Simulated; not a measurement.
# Stack of 1T-ZnBr2 under Hf2CO2 MXene, shifted by two thirds of the diagonal in a perpendicular field, part 3 of 4

Aim: how the stack of 1T-ZnBr2 under Hf2CO2 MXene, shifted by two thirds of the diagonal screens a field along its normal, and what the field does to its bands. A positive field points along +c.

Plane-wave DFT, PBE-D3(BJ), built-in PAW (the session's first sound run).

So far, gap along the path (eV): step 3 (single point, field 0, start network) 1.17; step 4 (field 0.1 V/Å) 1.17; step 5 (field -0.1 V/Å) 1.17; step 6 (field 0.5 V/Å) 1.05; step 7 (field -0.3 V/Å) 1.18.

## Step 8: Response, atoms held

This step: plane-wave DFT, PBE-D3(BJ), built-in PAW; response to a field along the normal, atoms held.

The dipoles give the slope, and the difference of two potentials shows where the field is screened.

This step gave:

* equivalent conductor thickness p/(ε₀AE): 10.52 Å
* distance between the outer atoms: 10.71 Å

The dipole of the cell by applied field:

```
applied field (V/Å)  dipole of the cell (e·Å)
             -0.300                    -0.182
             -0.100                   -0.0680
              0.000                   -0.0112
              0.100                    0.0456
              0.500                     0.273
```

Local field over the applied field, running mean. From the potentials at -0.1 and 0.1 V/Å; running mean over 2.5 Å. The local field over applied field by z:

```
z (Å)  local field over applied field
    5                           0.997
    6                           0.974
    7                           0.820
    8                           0.478
    9                           0.180
   10                           0.134
   11                           0.135
   12                           0.140
   13                           0.319
   14                           0.448
   15                           0.338
   16                           0.142
   17                          0.0693
   18                          0.0710
   19                           0.155
   20                           0.406
   21                           0.732
   22                           0.946
   23                           0.994
   24                           0.999
```

The induced electron density oscillates, so the rows of the table below give means over windows of 1 Å about each position, cut where the curve ends. Its maxima inside the range that stand out by 2 % of the span (Å: e/Å³ per V/Å): 8.1: 0.00394, 11.4: 0.00167, 14.7: 0.00267, 15.4: 0.00188, 16.7: 6.5e-4, 18.8: 1.2e-4, 19.9: -0.00140. Its minima: 10.0: -0.00169, 13.2: -0.00330, 15.1: 0.00130, 16.2: -9.5e-5, 18.1: -6.9e-4, 19.6: -0.00193, 20.3: -0.00341.

Electrons, planar mean, per unit field. Induced electron density against z; means over each step:

z (Å), induced electron density (e/Å³ per V/Å) and a bar from the least value:
```
        5    0.00001 #############
        6    0.00014 ##############
        7    0.00114 ###################
        8    0.00329 ##############################
        9    0.00073 #################
       10   -0.00106 #######
       11    0.00089 #################
       12   -0.00017 ############
       13   -0.00246 
       14    0.00025 ##############
       15    0.00191 #######################
       16    0.00031 ##############
       17    0.00034 ###############
       18   -0.00037 ###########
       19   -0.00039 ###########
       20   -0.00229 #
       21   -0.00193 ###
       22   -0.00030 ###########
       23   -0.00003 #############
       24    0.00000 #############
```

The smaller of the gaps on the path and on the k-mesh, counted as 0 under 0.03 eV. Table of gap by applied field:

```
applied field (V/Å)  gap (eV)
             -0.300      1.18
             -0.100      1.17
              0.000      1.17
              0.100      1.17
              0.500      1.05
```

By hand: between -0.1 and 0.1 V/Å the dipole changes by 0.1136 e·Å, a slope of 0.5680 e·Å²/V. A perfect conductor of thickness t has p = ε₀AEt, so t = 180.95 × 0.5680 / 9.768 = 10.52 Å (e/ε₀ = 180.95 V·Å, A in Å²).

The induced dipole is that of a conductor 10.52 Å thick.

## Step 9: Field on, atoms free, field 0.1 V/Å

This step: plane-wave DFT, PBE-D3(BJ), built-in PAW.

Now the atoms may follow the field. A weak field makes forces of meV/Å to tens of meV/Å, so the force tolerance is set well below the usual one.

Input file input.yaml:

```yaml
crystal:
  lattice:
    - [3.3584448693, 0.0, 0.0]
    - [-1.6792224347, 2.908498574, 0.0]
    - [0.0, 0.0, 28.7137048262]
  atoms:
    - { symbol: Br, position: [0.6666666667, 0.3333333333, 0.3134391767] }
    - { symbol: Zn, position: [0.0, 0.0, 0.3704705547] }
    - { symbol: Br, position: [0.3333333333, 0.6666666667, 0.4272493731] }
    - { symbol: O, position: [0.0, 0.0, 0.5298367565] }
    - { symbol: Hf, position: [0.3333333333, 0.6666666667, 0.5606223747] }
    - { symbol: C, position: [0.6666666667, 0.3333333333, 0.6080807813] }
    - { symbol: Hf, position: [0.0, 0.0, 0.6555383029] }
    - { symbol: O, position: [0.3333333333, 0.6666666667, 0.6865608233] }
kpoints:
  mp_grid: { grid: [12, 12, 1] }
hamiltonian:
  xc: pbe
  dispersion: d3bj
scf:
  occupations: { method: fermi_dirac, width: 0.05 }
  convergence: { dr2_threshold: 1.0e-10 }
efield:
  axis: 3
  dipole_correction: true
  ramp_position: 0.9498
  ramp_width: 0.0885
  amplitude: 0.1
relax:
  f_tol: 0.001
  max_steps: 60
output:
  write_potential: true
  write_density: true
  volumetric_format: npy
```

On the command line:

```console
> dft run input.yaml --threads 4 --pin off --max-ram 12288MiB --backend cpu --events-out ev --progress --plain --runs-dir out
```

Numbers of over 12 decimals in the logs are rounded to 6 here.

The program printed:

```text
[...]
Crystal: 8 atoms, lattice volume = 280.476 Å³
Basis set: ecut = 420 eV, 5531 PW (Γ), exchange–correlation on 48×48×384 points (8 copies of the dense FFT grid, shifted against one another)
Bands: 57, of which v1, the nominal top of the filled ones, is band 47 counted from 1 (46 counted from 0)
Symmetry: 6 space group operations
[...]
k-points: 19 of 144 (time reversal used)
[...]
SCF iter   1: F=—  HF=-41730.962357 eV  |F-HF|=—  |Δ(HF+E_count)|=         —  Δρ=8.44e-2  dr2=3.07e1  ethr=3.10e-3  p=0.069 e·Å  D=4.45e-2 V/Å  ΔV_dip=-1.28 eV  dr2_dipole=1.33e0  V_vac-E_F(+/−)=7.14/5.87 eV  ⟨swp⟩=8.9  Hψ=4809  notcnv=0  defer=13
[...]
SCF iter  23: F=-41723.743992 eV  HF=-41723.743992 eV  |F-HF|=1.46e-10  |Δ(HF+E_count)|=  1.53e-10  Δρ=9.61e-8  dr2=1.83e-11  ethr=1.00e-12  p=0.046 e·Å  D=2.94e-2 V/Å  ΔV_dip=-0.84 eV  dr2_dipole=1.55e-12  V_vac-E_F(+/−)=5.30/3.59 eV  ⟨swp⟩=8.0  Hψ=6534  notcnv=0
SCF 1 converged in 23 iterations: F = -41723.743992 eV  dr2 = 1.83e-11
[...]
relax step   1: F+E_penalty+E_count = -41723.74399206 eV  Δ(F+E_penalty+E_count) = +0.000e0 eV  max|allowed force component| = 6.251e-2 eV/Å  Δτ_max = 0.0000 Å  (23 SCF iters, accepted)
[...]
SCF iter  10: F=-41723.744209 eV  HF=-41723.744209 eV  |F-HF|=1.24e-10  |Δ(HF+E_count)|=  9.46e-11  Δρ=1.15e-7  dr2=3.02e-11  ethr=1.00e-12  p=0.052 e·Å  D=3.37e-2 V/Å  ΔV_dip=-0.97 eV  dr2_dipole=1.34e-13  V_vac-E_F(+/−)=5.25/3.66 eV  ⟨swp⟩=8.7  Hψ=6524  notcnv=0
SCF 2 converged in 10 iterations: F = -41723.744209 eV  dr2 = 3.02e-11
relax step   2: F+E_penalty+E_count = -41723.74420919 eV  Δ(F+E_penalty+E_count) = -2.171e-4 eV  max|allowed force component| = 2.723e-2 eV/Å  Δτ_max = 0.0066 Å  (10 SCF iters, accepted)
SCF iter   1: F=—  HF=-41723.744256 eV  |F-HF|=—  |Δ(HF+E_count)|=         —  Δρ=2.16e-4  dr2=1.15e-4  ethr=3.68e-6  p=0.052 e·Å  D=3.37e-2 V/Å  ΔV_dip=-0.97 eV  dr2_dipole=1.77e-5  V_vac-E_F(+/−)=5.25/3.66 eV  ⟨swp⟩=2.4  Hψ=2271  notcnv=0  defer=51
[...]
SCF iter  10: F=-41723.744246 eV  HF=-41723.744246 eV  |F-HF|=1.96e-10  |Δ(HF+E_count)|=  1.38e-10  Δρ=5.04e-8  dr2=6.25e-12  ethr=1.00e-12  p=0.051 e·Å  D=3.27e-2 V/Å  ΔV_dip=-0.94 eV  dr2_dipole=2.55e-14  V_vac-E_F(+/−)=5.26/3.65 eV  ⟨swp⟩=7.1  Hψ=5926  notcnv=0
SCF 3 converged in 10 iterations: F = -41723.744246 eV  dr2 = 6.25e-12
relax step   3: F+E_penalty+E_count = -41723.74424578 eV  Δ(F+E_penalty+E_count) = -3.658e-5 eV  max|allowed force component| = 2.921e-3 eV/Å  Δτ_max = 0.0040 Å  (10 SCF iters, accepted)
[...]
relax step   4: F+E_penalty+E_count = -41723.74424617 eV  Δ(F+E_penalty+E_count) = -3.945e-7 eV  max|allowed force component| = 3.766e-3 eV/Å  Δτ_max = 0.0021 Å  (8 SCF iters, accepted)
SCF iter   1: F=—  HF=-41723.744225 eV  |F-HF|=—  |Δ(HF+E_count)|=         —  Δρ=3.20e-5  dr2=4.21e-6  ethr=3.18e-8  p=0.051 e·Å  D=3.26e-2 V/Å  ΔV_dip=-0.94 eV  dr2_dipole=2.70e-7  V_vac-E_F(+/−)=5.26/3.65 eV  ⟨swp⟩=2.8  Hψ=2180  notcnv=0  defer=51
[...]
SCF iter   7: F=-41723.744247 eV  HF=-41723.744247 eV  |F-HF|=9.46e-11  |Δ(HF+E_count)|=  8.00e-11  Δρ=1.28e-7  dr2=3.01e-11  ethr=1.00e-12  p=0.051 e·Å  D=3.27e-2 V/Å  ΔV_dip=-0.94 eV  dr2_dipole=8.62e-13  V_vac-E_F(+/−)=5.26/3.65 eV  ⟨swp⟩=8.0  Hψ=6630  notcnv=0
SCF 5 converged in 7 iterations: F = -41723.744247 eV  dr2 = 3.01e-11
relax step   5: F+E_penalty+E_count = -41723.74424707 eV  Δ(F+E_penalty+E_count) = -8.950e-7 eV  max|allowed force component| = 3.113e-4 eV/Å  Δτ_max = 0.0006 Å  (7 SCF iters, accepted)
[...]
the band table was solved once a step of the walk had ended and its energy, with any forces and stress, was formed, with the checks that follow a solve (5847 applications of the Hamiltonian). They found nothing against the state; the energy, forces and stress were not computed again (output.eigenvalues in the input reference)
[...]
SCF converged after 7 iterations
Free energy (F): -41723.744247 eV
[...]
Internal energy: -41723.744247 eV  (E = F + TS)
E sigma→0 (E₀):  -41723.744247 eV
Entropy (-TS):   -0.000000 eV (-0.000 meV/atom)
Fermi energy:    3.208995 eV
Dipole field:    D = 0.032717 V/Å  (p = 0.050712 e·Å, saw-weighted, corrected)
Work function:   not extracted (applied field tilts the vacuum); planar V_es + V_field profile in the machine report
[...]
--- Forces (eV/Å), atoms counted from 1 ---
  atom   1  Br    -0.00000000     0.00000000     0.00006071
  atom   2  Zn    -0.00000000     0.00000000     0.00004440
  atom   3  Br     0.00000000    -0.00000000     0.00008204
  atom   4  O      0.00000000    -0.00000000     0.00015633
  atom   5  Hf     0.00000000    -0.00000000    -0.00004279
  atom   6  C      0.00000000    -0.00000000    -0.00003966
  atom   7  Hf    -0.00000000     0.00000000     0.00005672
  atom   8  O     -0.00000000     0.00000000    -0.00031043
  max |Σ_I F_I| component: 7.30e-6 eV/Å
--- Band table (eV; the first three rows and the last of 19) ---
  k-point 0: bands = [... 43 lower, 1.7734, 1.7734, 2.6474, 2.6474, 4.7586, 4.7586, 5.1967, 5.2209, ... 6 higher]
  k-point 1: bands = [... 43 lower, 1.6399, 1.7228, 2.0873, 2.3935, 4.7676, 5.0792, 5.3189, 5.4667, ... 6 higher]
  k-point 2: bands = [... 43 lower, 1.0611, 1.5777, 1.8523, 1.9413, 4.4803, 5.6677, 5.6932, 5.8475, ... 6 higher]
  k-point 18: bands = [... 43 lower, -0.0385, 0.4233, 0.4842, 0.5143, 5.1126, 5.1535, 5.8882, 5.9625, ... 6 higher]
--- Relaxed structure (5 steps of the walk, 5 accepted, 0 SCFs on fresh bases) ---
  F+E_penalty+E_count = -41723.74424707 eV   max|allowed force component| = 3.113e-4 eV/Å
  atoms:
    - { symbol: Br, position: [0.666667, 0.333333, 0.313289] }
    - { symbol: Zn, position: [-9.250622787456351e-17, 1.734723475976796e-17, 0.370431] }
    - { symbol: Br, position: [0.333333, 0.666667, 0.427110] }
    - { symbol: O, position: [-9.252019023346692e-17, 1.7347234759768086e-17, 0.529842] }
    - { symbol: Hf, position: [0.333333, 0.666667, 0.560751] }
    - { symbol: C, position: [0.666667, 0.333333, 0.608133] }
    - { symbol: Hf, position: [-9.256103161008323e-17, 1.7347234759768487e-17, 0.655672] }
    - { symbol: O, position: [0.333333, 0.666667, 0.686569] }
```

The job ended after 47 s (4 threads of Arm Neoverse V1, shared host; peak memory 0.79 GiB; 3 min of CPU time).

Hardly anything moved in the relaxation; the energy changed by under 0.2 meV an atom.

This step gave:

```
dipole along the normal : 0.05071 e·Å
```

The relaxation took 5 steps and lowered the energy by 2.6e-4 eV; the largest force on the free atoms ends at 3.1e-4 eV/Å.

The dipole is 0.0507 e·Å, 0.0619 e·Å from its value without field, and the gap on the mesh 1.168 eV.

## Step 10: Field on, atoms free, field -0.1 V/Å

The opposite sign, again from the field-free geometry; the difference of the two cancels what relaxes without a field.

Edit input.yaml of step 9 so:

```diff
@@ -27,3 +27,3 @@
   ramp_width: 0.0885
-  amplitude: 0.1
+  amplitude: -0.1
 relax:
```

The program printed:

```text
[...]
Crystal: 8 atoms, lattice volume = 280.476 Å³
Basis set: ecut = 420 eV, 5531 PW (Γ), exchange–correlation on 48×48×384 points (8 copies of the dense FFT grid, shifted against one another)
Bands: 57, of which v1, the nominal top of the filled ones, is band 47 counted from 1 (46 counted from 0)
Symmetry: 6 space group operations
[...]
- { symbol: Br, position: [0.333333, 0.666667, 0.427392] }
    - { symbol: O, position: [-9.251850188961543e-17, 1.7347234759768074e-17, 0.529836] }
    - { symbol: Hf, position: [0.333333, 0.666667, 0.560488] }
    - { symbol: C, position: [0.666667, 0.333333, 0.608029] }
    - { symbol: Hf, position: [-9.247772161074701e-17, 1.734723475976766e-17, 0.655409] }
    - { symbol: O, position: [0.333333, 0.666667, 0.686551] }
[key lines of the parts left out:]
SCF converged after 7 iterations
Free energy (F): -41723.746501 eV
Fermi energy:    3.096995 eV
Dipole field:    D = -0.047257 V/Å  (p = -0.073249 e·Å, saw-weighted, corrected)
```

Elapsed: 47 s, on 4 threads; peak memory 0.79 GiB; 3.1 min of CPU time.

Hardly anything moved in the relaxation; the energy changed by under 0.2 meV an atom.

Numbers from this step:

| Property | Result |
| --- | --- |
| dipole along the normal | -0.07325 e·Å |

The relaxation took 5 steps and lowered the energy by 2.6e-4 eV; the largest force on the free atoms ends at 4.0e-4 eV/Å.

The dipole is -0.0732 e·Å, -0.0620 e·Å from its value without field, and the gap on the mesh 1.172 eV.

## Step 11: Response, atoms relaxed

This step: plane-wave DFT, PBE-D3(BJ), built-in PAW; response to a field along the normal, atoms relaxed.

The same analysis on the two relaxed runs holds the ionic part too; their mesh is coarser, so small differences from the held value can come from that.

Numbers from this step:

```
equivalent conductor thickness p/(ε₀AE) : 11.48 Å
```

Table of dipole of the cell by applied field:

```
applied field (V/Å)  dipole of the cell (e·Å)
            -0.1000                   -0.0732
             0.1000                    0.0507
```

The local field over applied field oscillates, so the rows of the table below give means over windows of 1 Å about each position, cut where the curve ends. Its maxima inside the range that stand out by 2 % of the span (Å: value): 8.2: 0.754, 9.7: 0.467, 11.7: 0.445, 13.0: 0.678, 14.5: 0.339, 16.0: -0.0807, 17.8: 0.0986, 19.0: -0.0813. Its minima: 7.3: 0.376, 9.1: 0.192, 10.6: -0.559, 12.3: 0.182, 14.1: 0.251, 15.6: -0.143, 16.5: -0.187, 18.4: -0.183, 19.3: -0.125.

Local field over the applied field, running mean. From the potentials at -0.1 and 0.1 V/Å; running mean over 2.5 Å. The local field over applied field by z; means over each step:

z (Å), local field over applied field and a bar from the least value:
```
        5      0.996 ##############################
        6      0.952 #############################
        7      0.572 ###################
        8      0.636 #####################
        9      0.296 ############
       10      0.118 #######
       11     -0.150 
       12      0.287 ###########
       13      0.540 ##################
       14      0.322 ############
       15      0.117 #######
       16     -0.122 #
       17      0.005 ####
       18     -0.010 ####
       19     -0.113 #
       20      0.269 ###########
       21      0.853 ##########################
       22      0.958 #############################
       23      0.994 ##############################
       24      0.999 ##############################
```

Electrons, planar mean, per unit field. Table of induced electron density by z:

```
z (Å)  induced electron density (e/Å³ per V/Å)
  5.0                                   1.0e-5
  5.5                                   3.8e-5
  6.0                                   1.4e-4
  6.5                                   4.9e-4
  7.0                                  0.00168
  7.5                                  0.00602
  8.0                                   0.0193
  8.5                                   0.0169
  9.0                                  0.00215
  9.5                                  -0.0124
 10.0                                  -0.0107
 10.5                                   0.0299
 11.0                                  -0.0205
 11.5                                   0.0188
 12.0                                  0.00144
 12.5                                 -0.00467
 13.0                                  -0.0237
 13.5                                  -0.0106
 14.0                                 -0.00219
 14.5                                  -3.7e-4
 15.0                                  -0.0100
 15.5                                   -0.111
 16.0                                  -0.0799
 16.5                                    0.163
 17.0                                   0.0205
 17.5                                  -2.2e-4
 18.0                                  -0.0352
 18.5                                   -0.167
 19.0                                    0.130
 19.5                                   0.0819
 20.0                                  0.00824
 20.5                                  -5.3e-4
 21.0                                 -0.00110
 21.5                                  -5.3e-4
 22.0                                  -2.0e-4
 22.5                                  -6.8e-5
 23.0                                  -2.1e-5
 23.5                                  -6.5e-6
```

The induced dipole is that of a conductor 11.48 Å thick.

[end of part 3 of 4]

[Logs are printed without paths, hosts, clocks, repeated set-up lines and the standing remarks that a program may print on its own settings, such as how far it seeks lower states.]

[Hosts, paths, dates, database ids (printed as entryN), source tags and the programs' standing remarks are cut or masked in the printed files.]

[Maps of the electrostatic potential energy from the program leave out the sawtooth potential of an applied field or a dipole correction, so their vacuum need not be flat; planar profiles and work functions include it.]
